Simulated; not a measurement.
## Au(111) / 4.5 Å vacuum / Re(0001) under bias

Wanted: I(V), the biased transmission and the potential profile of Au(111) / 4.5 Å vacuum / Re(0001).

Main program and level: unnamed code; plane-wave DFT, LDA, PAW files; density and current solved under bias between two reservoirs (Landauer), atoms on ideal sites; PAW set soft_1, in the first sound run; inputs show where later runs differ.

## Step 1: Set-up

The cell holds 23 atoms: 11 Au and 12 Re. Its edges and angles: a = 2.884 Å, b = 2.884 Å, c = 64.519 Å, α = 90.0°, β = 90.0°, γ = 120.0°. It derives from Au and Re. Regions: left lead, 11 atoms (11 Au); right lead, 12 atoms (12 Re). Vacuum lies along c.

## Step 2: Current against voltage

The density is solved on a 8×8 mesh with one point along the slab's normal, since vacuum closes the cell; the transmission takes a finer 18×18 mesh, because tunnelling weighs small parts of the zone. The current is taken at 300 K, and the energy step of 0.036 eV resolves that Fermi function; the density is filled with the wider smearing of 0.1 eV, which the coarser mesh needs. The outer part of each lead acts as a reservoir. Both signs of the bias are run because the two electrodes differ.

input.yaml reads:

```yaml
crystal:
  lattice:
    - [2.8837582304, 0.0, 0.0]
    - [-1.4418791152, 2.4974078859, 0.0]
    - [0.0, 0.0, 64.5194799194]
  atoms:
    - { symbol: Au, position: [0.0, 0.0, 0.1084943649] }
    - { symbol: Au, position: [0.3333333333, 0.6666666667, 0.1449884399] }
    - { symbol: Au, position: [0.6666666667, 0.3333333333, 0.1814825148] }
    - { symbol: Au, position: [0.0, 0.0, 0.2179765898] }
    - { symbol: Au, position: [0.3333333333, 0.6666666667, 0.2544706647] }
    - { symbol: Au, position: [0.6666666667, 0.3333333333, 0.2909647396] }
    - { symbol: Au, position: [0.0, 0.0, 0.3274588146] }
    - { symbol: Au, position: [0.3333333333, 0.6666666667, 0.3639528895] }
    - { symbol: Au, position: [0.6666666667, 0.3333333333, 0.4004469645] }
    - { symbol: Au, position: [0.0, 0.0, 0.4369410394] }
    - { symbol: Au, position: [0.3333333333, 0.6666666667, 0.4734351143] }
    - { symbol: Re, position: [0.3333333333, 0.6666666667, 0.5431814918] }
    - { symbol: Re, position: [0.6666666667, 0.3333333333, 0.574847323] }
    - { symbol: Re, position: [0.3333333333, 0.6666666667, 0.6065131542] }
    - { symbol: Re, position: [0.6666666667, 0.3333333333, 0.6381789854] }
    - { symbol: Re, position: [0.3333333333, 0.6666666667, 0.6698448166] }
    - { symbol: Re, position: [0.6666666667, 0.3333333333, 0.7015106478] }
    - { symbol: Re, position: [0.3333333333, 0.6666666667, 0.733176479] }
    - { symbol: Re, position: [0.6666666667, 0.3333333333, 0.7648423102] }
    - { symbol: Re, position: [0.3333333333, 0.6666666667, 0.7965081414] }
    - { symbol: Re, position: [0.6666666667, 0.3333333333, 0.8281739727] }
    - { symbol: Re, position: [0.3333333333, 0.6666666667, 0.8598398039] }
    - { symbol: Re, position: [0.6666666667, 0.3333333333, 0.8915056351] }
kpoints:
  mp_grid: { grid: [8, 8, 1] }
hamiltonian:
  xc: lda
  pseudopotentials: { kind: paw, paw: { folder: soft_1 }, xc_functional: pbe }
scf:
  occupations: { method: fermi_dirac, width: 0.1 }
  max_iter: 80
output:
  current_voltage:
    leads: [[4, 5], [16, 18]]
    bias: [0.8, -0.8, 1.6, -1.6]
    kmesh: [18, 18]
    de: 0.036
    electrode_ends: [10, 11]
  write_potential: true
  write_density: true
  volumetric_format: npy
  elf: true
```

Run with:

```console
> dft run input.yaml --threads 4 --pin off --max-ram 15360MiB --backend cpu --events-out ev --progress --plain --runs-dir out
```

Numbers of over 12 decimals in the logs are rounded to 6 here.

Log:

```text
Engine: dft, aarch64-unknown-linux-gnu
Pseudopotentials: kind: paw
Pseudopotential: Au, paw, valence charge 19, recommended cutoff 420 eV (normal), soft_1/Au.paw
Pseudopotential: Re, paw, valence charge 15, recommended cutoff 420 eV (normal), soft_1/Re.paw
Functional definition: SPW92
  exchange = slater_x
  correlation = pw_c
Crystal: 23 atoms, lattice volume = 464.664 Å³
Basis set: ecut = 420 eV, 9083 PW (Γ)
Bands: 234, of which v1, the nominal top of the filled ones, is band 195 counted from 1 (194 counted from 0)
Symmetry: 6 space group operations
Space group: P3m1 (ITA 156), of the structure as read, at distance tolerance 7.7e-5 Å
k-points: 10 of 64 (time reversal used)
Non-local potential: Au, projectors of the file, l = 0: 3, l = 1: 2, l = 2: 2, l = 3: 1
Non-local potential: Re, projectors of the file, l = 0: 3, l = 1: 2, l = 2: 2, l = 3: 1
PAW form: soft (Blöchl's): semilocal exchange-correlation on the pseudo side does not see the compensation charge
PAW frozen core: Au, regenerated for the run's functional, and the local potential with it (the file was generated under x = pbe(κ = 0.804, μ = 0.219515), c = pbe(β = 0.066725))
PAW frozen core: Re, regenerated for the run's functional, and the local potential with it (the file was generated under x = pbe(κ = 0.804, μ = 0.219515), c = pbe(β = 0.066725))
PAW one-centre angular grid: Au, 590 points (default); XC on 64 Gauss nodes
PAW one-centre angular grid: Re, 590 points (default); XC on 64 Gauss nodes
Initial wavefunctions: pseudopotential atomic-orbital guess
Functional: x = slater, c = lda
SCF iter   1: F=—  HF=-268857.900885 eV  |F-HF|=—  |Δ(HF+E_count)|=         —  Δρ=1.46e-1  dr2=2.18e4  ethr=3.10e-3  ⟨swp⟩=6.9  Hψ=8820  notcnv=0  defer=18
preconditioner: auto → LDOS  [metal: Δε(μ)=0.007 eV  Ē_g=6.154 eV  σ=0.100 eV  W_gap=0.02  n_scr=156 (ndim 8)  ℏωp=24.7 eV  f_vac=0.190  D(μ)=33.87/eV (n_scr^D=392)  β→1.0]
SCF iter   2: F=—  HF=-268835.457024 eV  |F-HF|=—  |Δ(HF+E_count)|=    2.24e1  Δρ=5.72e-2  dr2=9.53e2  ethr=3.10e-3  ⟨swp⟩=3.1  Hψ=5742  notcnv=0  defer=66
SCF iter   3: F=—  HF=-268830.816818 eV  |F-HF|=—  |Δ(HF+E_count)|=    4.64e0  Δρ=3.94e-2  dr2=1.83e2  ethr=3.10e-3  ⟨swp⟩=3.5  Hψ=5474  notcnv=0  defer=129
SCF iter   4: F=—  HF=-268827.151296 eV  |F-HF|=—  |Δ(HF+E_count)|=    3.67e0  Δρ=7.47e-3  dr2=3.01e1  ethr=3.10e-3  ⟨swp⟩=2.6  Hψ=3953  notcnv=0  defer=143
SCF iter   5: F=—  HF=-268827.015606 eV  |F-HF|=—  |Δ(HF+E_count)|=   1.36e-1  Δρ=2.88e-3  dr2=1.42e0  ethr=3.10e-3  ⟨swp⟩=2.0  Hψ=2703  notcnv=0  defer=138
SCF iter   6: F=—  HF=-268826.973752 eV  |F-HF|=—  |Δ(HF+E_count)|=   4.19e-2  Δρ=9.39e-4  dr2=2.84e-1  ethr=3.66e-4  ⟨swp⟩=2.1  Hψ=3340  notcnv=0  defer=137
SCF iter   7: F=—  HF=-268826.972580 eV  |F-HF|=—  |Δ(HF+E_count)|=   1.17e-3  Δρ=4.16e-4  dr2=1.40e-1  ethr=7.31e-5  ⟨swp⟩=1.7  Hψ=2537  notcnv=0  defer=128
SCF iter   8: F=—  HF=-268826.972444 eV  |F-HF|=—  |Δ(HF+E_count)|=   1.36e-4  Δρ=1.59e-4  dr2=1.07e-2  ethr=3.60e-5  ⟨swp⟩=1.3  Hψ=2251  notcnv=0  defer=128
SCF iter   9: F=—  HF=-268826.972442 eV  |F-HF|=—  |Δ(HF+E_count)|=   2.18e-6  Δρ=4.27e-5  dr2=2.11e-4  ethr=2.75e-6  ⟨swp⟩=1.3  Hψ=2456  notcnv=0  defer=128
SCF iter  10: F=—  HF=-268826.972500 eV  |F-HF|=—  |Δ(HF+E_count)|=   5.79e-5  Δρ=3.82e-5  dr2=9.50e-5  ethr=5.42e-8  ⟨swp⟩=2.1  Hψ=3215  notcnv=0  defer=128
SCF iter  11: F=—  HF=-268826.973570 eV  |F-HF|=—  |Δ(HF+E_count)|=   1.07e-3  Δρ=4.91e-5  dr2=2.21e-5  ethr=2.44e-8  ⟨swp⟩=2.0  Hψ=3371  notcnv=0  defer=128
SCF iter  12: F=—  HF=-268826.973564 eV  |F-HF|=—  |Δ(HF+E_count)|=   5.52e-6  Δρ=6.52e-6  dr2=4.63e-7  ethr=5.68e-9  ⟨swp⟩=2.5  Hψ=3372  notcnv=0  defer=128
SCF iter  13: F=-268826.973564 eV  HF=-268826.973564 eV  |F-HF|=2.91e-8  |Δ(HF+E_count)|=   7.70e-8  Δρ=2.07e-6  dr2=4.14e-8  ethr=2.57e-11  ⟨swp⟩=12.8  Hψ=8452  notcnv=0
SCF 1 converged in 13 iterations: F = -268826.973564 eV  dr2 = 4.14e-8
  greatest PAW one-centre occupation: 1.001 electrons in one spin orbital (limit 2), on the Au atom at site 3 (counted from 0), in its partial waves of l = 0
bias +0 V, iteration  1: dr2 1.31e-1 eV, mean Fermi level 16.0518 eV
bias +0 V, iteration  2: dr2 1.77e-3 eV, mean Fermi level 16.0487 eV
bias +0 V, iteration  3: dr2 6.54e-4 eV, mean Fermi level 16.0527 eV
bias +0 V, iteration  4: dr2 1.05e-4 eV, mean Fermi level 16.0523 eV
bias +0 V, iteration  5: dr2 1.06e-5 eV, mean Fermi level 16.0522 eV
bias +0 V, iteration  6: dr2 1.01e-6 eV, mean Fermi level 16.0521 eV
bias +0 V, iteration  7: dr2 1.10e-7 eV, mean Fermi level 16.0521 eV
bias +0 V, iteration  8: dr2 6.01e-9 eV, mean Fermi level 16.0521 eV
bias +0.8 V, iteration  1: dr2 4.09e2 eV, mean Fermi level 16.2855 eV
bias +0.8 V, iteration  2: dr2 1.31e2 eV, mean Fermi level 16.1422 eV
bias +0.8 V, iteration  3: dr2 5.12e-1 eV, mean Fermi level 16.0445 eV
bias +0.8 V, iteration  4: dr2 7.11e-2 eV, mean Fermi level 16.0453 eV
bias +0.8 V, iteration  5: dr2 8.79e-3 eV, mean Fermi level 16.0461 eV
bias +0.8 V, iteration  6: dr2 7.44e-4 eV, mean Fermi level 16.0465 eV
bias +0.8 V, iteration  7: dr2 1.82e-3 eV, mean Fermi level 16.0465 eV
bias +0.8 V, iteration  8: dr2 6.15e-5 eV, mean Fermi level 16.0465 eV
bias +0.8 V, iteration  9: dr2 1.88e-5 eV, mean Fermi level 16.0466 eV
bias +0.8 V, iteration 10: dr2 1.16e-6 eV, mean Fermi level 16.0466 eV
bias +0.8 V, iteration 11: dr2 1.36e-7 eV, mean Fermi level 16.0466 eV
bias +0.8 V, iteration 12: dr2 1.03e-8 eV, mean Fermi level 16.0466 eV
bias -0.8 V, iteration  1: dr2 9.37e-2 eV, mean Fermi level 16.0528 eV
bias -0.8 V, iteration  2: dr2 1.76e-2 eV, mean Fermi level 16.0513 eV
bias -0.8 V, iteration  3: dr2 3.71e-3 eV, mean Fermi level 16.0503 eV
bias -0.8 V, iteration  4: dr2 1.99e-4 eV, mean Fermi level 16.0500 eV
bias -0.8 V, iteration  5: dr2 4.14e-5 eV, mean Fermi level 16.0502 eV
bias -0.8 V, iteration  6: dr2 1.04e-5 eV, mean Fermi level 16.0501 eV
bias -0.8 V, iteration  7: dr2 7.85e-8 eV, mean Fermi level 16.0501 eV
bias +1.6 V, iteration  1: dr2 2.27e0 eV, mean Fermi level 16.0411 eV
bias +1.6 V, iteration  2: dr2 8.88e-2 eV, mean Fermi level 16.0407 eV
bias +1.6 V, iteration  3: dr2 2.53e-2 eV, mean Fermi level 16.0378 eV
bias +1.6 V, iteration  4: dr2 7.85e-3 eV, mean Fermi level 16.0397 eV
bias +1.6 V, iteration  5: dr2 1.24e-3 eV, mean Fermi level 16.0390 eV
bias +1.6 V, iteration  6: dr2 4.51e-4 eV, mean Fermi level 16.0388 eV
bias +1.6 V, iteration  7: dr2 6.23e-5 eV, mean Fermi level 16.0389 eV
bias +1.6 V, iteration  8: dr2 3.30e-6 eV, mean Fermi level 16.0388 eV
bias +1.6 V, iteration  9: dr2 6.33e-7 eV, mean Fermi level 16.0388 eV
bias +1.6 V, iteration 10: dr2 1.32e-7 eV, mean Fermi level 16.0388 eV
bias +1.6 V, iteration 11: dr2 1.17e-8 eV, mean Fermi level 16.0388 eV
bias -1.6 V, iteration  1: dr2 5.11e-1 eV, mean Fermi level 16.0586 eV
bias -1.6 V, iteration  2: dr2 1.62e-1 eV, mean Fermi level 16.0520 eV
bias -1.6 V, iteration  3: dr2 2.27e-2 eV, mean Fermi level 16.0480 eV
bias -1.6 V, iteration  4: dr2 1.30e-2 eV, mean Fermi level 16.0494 eV
bias -1.6 V, iteration  5: dr2 8.99e-4 eV, mean Fermi level 16.0484 eV
bias -1.6 V, iteration  6: dr2 8.09e-5 eV, mean Fermi level 16.0479 eV
bias -1.6 V, iteration  7: dr2 1.03e-5 eV, mean Fermi level 16.0480 eV
bias -1.6 V, iteration  8: dr2 7.28e-6 eV, mean Fermi level 16.0481 eV
bias -1.6 V, iteration  9: dr2 1.46e-7 eV, mean Fermi level 16.0481 eV
bias -1.6 V, iteration 10: dr2 2.89e-8 eV, mean Fermi level 16.0481 eV
transmission: 137 of 1369 steps passed
transmission: 274 of 1369 steps passed
[...]
transmission: 1480 of 1480 steps passed
WARN: The output density's exchange-correlation potential varies sharply where the density is thin. Do not read a vacuum level from v_tot or v_xc, or from such a field of the output density. On a cell that repeats whose density bears no net charge and no dipole along the vacuum's axis use v_es (v_loc + v_h of the components); under efield.dipole_correction with no amplitude use v_es + v_field, which holds any externa [...]
SCF converged after 13 iterations
Free energy (F): -268826.973564 eV
Harris-Foulkes:  -268826.973564 eV  (|F-HF|=2.91e-8)
Internal energy: -268826.344335 eV  (E = F + TS)
E sigma→0 (E₀):  -268826.658950 eV
Entropy (-TS):   -0.629230 eV (-27.358 meV/atom)
Fermi energy:    16.045835 eV
--- Per-component energies (eV) ---
  E_band       = -5514.986813
  E_kinetic    = 12638.332736
  E_local      = -630918.582940  (includes V_loc(G=0)·N_el)
  E_nonlocal   = 2198.054081
  E_hartree    = 311612.685868
  E_xc         = -6599.425426
  E_vxc        = -6353.272754  (∫ρ·V_xc dr)
  E_paw        = -205286.426100  (= ΣΔE_a)
  E_vpaw       = -6304.931217  (= ΣTr[D̂ρ^β])
  E_aug_tail   = 0.017979  (compensation charges beyond the density's cutoff)
  E_ewald      = 247519.419221
  E_core_change = 9.580245  (= ΣΔE_core)
  E_smearing   = -0.629230  (= −TS)
  E_closure    = -0.000000  (closes the sum)
  Σ components = -268826.973564   (vs F -268826.973564, Δ=0.00e0)
--- Band table (eV; the first three rows and the last of 10) ---
  k-point 0: bands = [... 191 lower, 14.7737, 14.7737, 15.0268, 15.0436, 15.0436, 15.1644, 15.1909, 15.1909, ... 35 higher]
  k-point 1: bands = [... 191 lower, 14.8118, 14.8703, 14.8990, 14.9157, 14.9495, 15.1866, 15.2109, 15.5020, ... 35 higher]
  k-point 2: bands = [... 191 lower, 15.1613, 15.1836, 15.3282, 15.4203, 15.5542, 15.6545, 15.8995, 15.9269, ... 35 higher]
  k-point 9: bands = [... 191 lower, 17.7208, 17.9148, 17.9258, 18.0877, 18.1230, 18.1663, 18.2173, 18.3762, ... 35 higher]
--- Current–voltage curve ---
  leads      : [4, 5] from 7.00 to 30.55 and [16, 18] from 35.05 to 57.52 Å, reservoirs outside 21.98 and 43.22
  electrodes : end at 30.55 and 35.05 Å
  density    : 258 bands, filled at a thermal energy of 1.000e-1 eV; current at 300 K
  bias (V)   current (A)   every other point   every other energy   edges, levels   drop (V)   electrons moved   misfit (meV)   iterations
        +0      0.0000e0            0.0000e0             0.0000e0        0.0000e0     +0.000            0.00e0           49.1   8
      +0.8     6.2582e-6           6.6434e-6            6.2736e-6       7.0017e-9     +0.731           8.69e-3           49.9   12
      -0.8    -6.5534e-6          -7.1066e-6           -6.5477e-6       4.7455e-8     -0.737          -1.14e-2           52.5   7
      +1.6     1.4827e-5           1.4426e-5            1.4834e-5       5.3797e-9     +1.473           1.30e-2           89.6   11
      -1.6    -1.3821e-5          -1.3468e-5           -1.3803e-5       1.4959e-8     -1.477          -2.02e-2           80.3   10
  At 0 V the conductance is 6.3542e-6 S, 8.8230e13 S/m².
```

It took 21 min on 4 threads of Arm Neoverse V1, shared host; peak memory 3.2 GiB.

This step gave:

```yaml
free_energy: -268826.9736 eV
energy_at_zero_smearing: -268826.6589 eV
fermi_energy: 16.05 eV
conductance_at_0_v: 8.82e13 S/m²
conductance_at_0_v_per_cell: 0.08201 G₀
current_at_0p8_v: 6.26e-6 A
voltage_drop_at_0p8_v: 0.7311 V
current_at_minus_0p8_v: -6.55e-6 A
voltage_drop_at_minus_0p8_v: -0.7373 V
current_at_1p6_v: 1.48e-5 A
voltage_drop_at_1p6_v: 1.473 V
current_at_minus_1p6_v: -1.38e-5 A
voltage_drop_at_minus_1p6_v: -1.477 V
cell_area: 7.202 Å²
i_v_at_the_lowest_positive_bias_per_cell: 0.1010 G₀
```

Cell area 7.202 Å². The current through one cell, I by bias:

```csv
bias (V),"current through one cell, I (μA)"
-1.60,-13.8
-0.80,-6.55
0.00,0
0.80,6.26
1.60,14.8
```

Curves for up to five of the biases; the window between the two Fermi levels is ±V/2. The transmission per spin, zone mean by energy, zero at the mean Fermi level; read off at these points:

```
energy (eV)     0 V   0.8 V  -0.8 V   1.6 V  -1.6 V
     -1.080       -       -       -   0.107  0.0726
     -0.972       -       -       -  0.0965  0.0823
     -0.864       -       -       -  0.0799  0.0956
     -0.756       -       -       -  0.0666   0.105
     -0.648       -   0.104   0.110  0.0490   0.114
     -0.540       -   0.104   0.171  0.0415   0.152
     -0.432       -  0.0698   0.164  0.0531   0.107
     -0.324       -  0.0798   0.152  0.0834   0.116
     -0.216   0.122  0.0534   0.136  0.0900   0.162
     -0.108  0.0787  0.0712   0.121   0.141   0.156
      0.000  0.0936  0.0842   0.100   0.152   0.139
      0.108  0.0676   0.100   0.121   0.161   0.120
      0.216  0.0652   0.146  0.0752   0.166   0.110
      0.324       -   0.159  0.0493   0.150  0.0832
      0.432       -   0.160  0.0649   0.157  0.0882
      0.540       -   0.155  0.0358   0.167  0.0673
      0.648       -   0.151  0.0955   0.163  0.0545
      0.756       -       -       -   0.150  0.0781
      0.864       -       -       -   0.181  0.0823
      0.972       -       -       -   0.148  0.0735
      1.080       -       -       -   0.132   0.121
```

Open channels of the leads at 0 V, zone mean against energy, zero at the Fermi level:

```
energy (eV)  channels left  channels right
     -0.288          0.769            1.57
     -0.252          0.806            1.59
     -0.216          0.806            1.68
     -0.180          0.806            1.68
     -0.144          0.806            1.64
     -0.108          0.806            1.62
     -0.072          0.806            1.51
     -0.036          0.806            1.47
      0.000          0.806            1.54
      0.036          0.806            1.65
      0.072          0.806            1.61
      0.108          0.806            1.54
      0.144          0.806            1.45
      0.180          0.806            1.34
      0.216          0.806            1.37
      0.252          0.806            1.37
      0.288          0.806            1.47
```

The Hartree potential energy less that at 0 V, planar mean by z:

```csv
z (Å),0.8 V (eV),-0.8 V (eV),1.6 V (eV),-1.6 V (eV)
0,-0.0208,0.0127,-0.0443,0.0283
5,0.347,-0.348,0.691,-0.697
10,0.391,-0.393,0.779,-0.789
15,0.374,-0.376,0.743,-0.757
20,0.357,-0.359,0.708,-0.722
25,0.356,-0.355,0.701,-0.712
30,0.336,-0.330,0.674,-0.619
35,-0.357,0.346,-0.730,0.690
40,-0.365,0.371,-0.754,0.735
45,-0.383,0.382,-0.774,0.762
50,-0.402,0.393,-0.807,0.787
55,-0.406,0.398,-0.814,0.796
60,-0.353,0.345,-0.709,0.691
```

ELF in the ca plane at fractional y = 0.667, with atoms of Au and Re within 0.2 Å of it. It is the smooth field of the valence electrons, not physical close to the nuclei.

Ten even steps from '0' (0.03) to '9' (0.75), each cell a mean:
```
24554323455322222221000124443343244334433442
24554323455321222221000124544343244334444442
23443222344322344432100012344334333344344343
22222212222223566643200001488854433443788534
22221111122224689753200002797864544534978734
22221111122224689753200002796864544534978734
22222111222223567643200001589854533444798634
23343222343222345432100012345434333343344344
```
Columns run along c (16.0 Å, from fractional 0.38 to 0.63 of the cell), rows up along a (2.9 Å). Atoms in or near the plane, at fractional coordinates: Au at (0.47, 0.33), Re at (0.54, 0.33), Re at (0.61, 0.33).

Electrostatic potential energy in the ca plane at fractional y = 0.667, with atoms of Au and Re within 0.2 Å of it. With pseudopotentials it is smooth inside the atoms' cores, unlike the true potential.

Ten even steps from '0' (-54 eV) to '9' (21 eV), each cell a mean:
```
98667898766899999999999999998999765789988998
98667898766899999999999999998999765789988998
98778999877899876799999999876788877888766888
99999999999998533479999998621268988887312589
99999999999997422369999998400037999985100279
99999999999997422369999998400037999985000269
99999999999998533479999998621258988987311489
98878999878999866799999999865688877888756788
```
Columns run along c (16.0 Å, from fractional 0.38 to 0.63 of the cell; values clipped at the 3rd and 97th percentile), rows up along a (2.9 Å). Atoms in or near the plane, at fractional coordinates: Au at (0.47, 0.33), Re at (0.54, 0.33), Re at (0.61, 0.33).

Valence density in the ca plane at fractional y = 0.667, with atoms of Au and Re within 0.2 Å of it. It is the smooth field of the valence electrons, not physical close to the nuclei.

Ten steps, logarithmic in the rise over the least value, from '0' (0 e/Å³) to '9' (13 e/Å³), each cell a mean:
```
23554323455321222210000001223222345432232223
23554323455321222210000001222222345432222223
23443222344322345421000001244433334333444333
22222111222223688742000002467753333334677533
21221111122124799852000002688863222235788742
21111111111124799852000002688863222235788742
22222111222223688742000002477753222234677633
23343222343222355421000001245433333333454333
```
Columns run along c (16.0 Å, from fractional 0.38 to 0.63 of the cell), rows up along a (2.9 Å). Atoms in or near the plane, at fractional coordinates: Au at (0.47, 0.33), Re at (0.54, 0.33), Re at (0.61, 0.33).

The biased cycles converged, and the potential of a lead differs from one period to the next by at most 90 meV, more than the few hundredths of an eV wanted.

By hand: at 1.6 V the transmission averages 0.119 per spin between −V/2 and V/2, so I ≈ G0 T V = 7.748×10⁻⁵ S × 0.119 × 1.6 V = 1.5e-5 A, against 1.5e-5 A from the program's sum.

## Step 3: Slope of the curve

This step: plane-wave DFT, LDA, PAW files; density and current solved under bias between two reservoirs (Landauer), differences of the sweep; PAW set soft_1.

The dI/dV by differences by bias:

```csv
bias (V),dI/dV by differences (G0 a cell)
-1.200,0.117
-0.400,0.106
0.400,0.101
1.200,0.138
```

Rectification, by row:

```csv
|V| (V),I(+V) / |I(-V)|
0.8,0.955
1.6,1.073
```

[end of part 1 of 2]

[Logs are printed without paths, hosts, clocks, repeated set-up lines and the standing remarks that a program may print on its own settings, such as how far it seeks lower states.]

[Hosts, paths, dates, database ids (printed as entryN), source tags and the programs' standing remarks are cut or masked in the printed files.]
